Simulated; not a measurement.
**What do other settings change for SiC(111) slab, H on both faces (350 atoms)?**

The cell holds 350 atoms: 150 Si, 150 C and 50 H. Its edges and angles: a = 15.415 Å, b = 15.415 Å, c = 25.786 Å, α = 90.0°, β = 90.0°, γ = 60.0°. It derives from SiC (zinc-blende). Zinc-blende SiC (a = 4.36 Å), (111) slab of 12 atomic planes, 5 x 5 surface cells, H on the broken bonds of both faces, 10 Å of vacuum; displaced by a Gaussian of 0.02 Å. Regions: slab, 300 atoms (150 Si and 150 C); hydrogen, 50 atoms (50 H). Vacuum lies along c.

Geometry: as built.

Reference run: Kohn-Sham DFT, PBE+D4, PAW (set soft_2), plane waves, cutoff 420 eV, Γ point, fermi-dirac smearing of 0.025 eV.

| Item | Value |
| --- | --- |
| r.m.s. force component | 0.6358 eV/Å |
| gap (highest filled to lowest empty level) | 1.718 eV |
| SCF cycles | 9 |
| time | 6 s on 1 × NVIDIA GB200 with 32 threads of Arm Neoverse V2, shared host |

Q: Estimate how much each variant changes the results, and its time and memory.
- functional HSE06+D4
- functional r2SCAN+D4 (500 eV)
- functional LDA (no dispersion)
- functional HSE06+D4, support functions
- functional PBE0+D4
- functional PBEsol+D4
- functional B3LYP+D4
- functional PBE0+D4, support functions

Differences are against the plane-wave reference (Kohn-Sham DFT, PBE+D4, PAW (set soft_2), plane waves), whose r.m.s. force component is 0.636 eV/Å. Times are for 1 × NVIDIA GB200 with 32 threads of Arm Neoverse V2, shared host. The reference's time includes grids, which some other runs skip.

```csv
run,"Δ force, r.m.s. (meV/Å)",share of r.m.s. force (%),Δ gap (eV),cycles,time,host memory (GiB),planned on the GPU (GiB)
reference,-,-,-,9,6 s,2.3,16
functional HSE06+D4,51.0,8.03,0.929,19,41 s,7.1,22
functional r2SCAN+D4 (500 eV),52.2,8.21,0.353,9,7.2 s,2.6,20
functional LDA (no dispersion),71.5,11.2,-0.0343,9,4.4 s,2.1,16
"functional HSE06+D4, support functions",52.2,8.20,0.930,18,22 s,4.2,19
functional PBE0+D4,52.5,8.26,1.66,20,40 s,7.1,22
functional PBEsol+D4,42.2,6.63,-0.0996,9,5.3 s,2.2,16
functional B3LYP+D4,80.2,12.6,1.64,19,40 s,7.0,22
"functional PBE0+D4, support functions",53.6,8.43,1.66,19,83 s,5.0,54
```

Among the changes of functional, dispersion, potentials or spin set against this reference that can be judged, functional B3LYP+D4 moves the forces most, by 80 meV/Å r.m.s. (13 %). Left aside, for changing more than the model or being in doubt: functional HSE06+D4, support functions (52 meV/Å) and functional PBE0+D4, support functions (54 meV/Å). The gap changes by +0.93 eV with HSE06 (besides, the parameters of the dispersion term change with the functional). The slab bears a dipole and has periodic images along its normal, so a spurious field crosses the vacuum.

[Logs are printed without paths, hosts, clocks, repeated set-up lines and the standing remarks that a program may print on its own settings, such as how far it seeks lower states.]

[Hosts, paths, dates, database ids (printed as entryN), source tags and the programs' standing remarks are cut or masked in the printed files.]
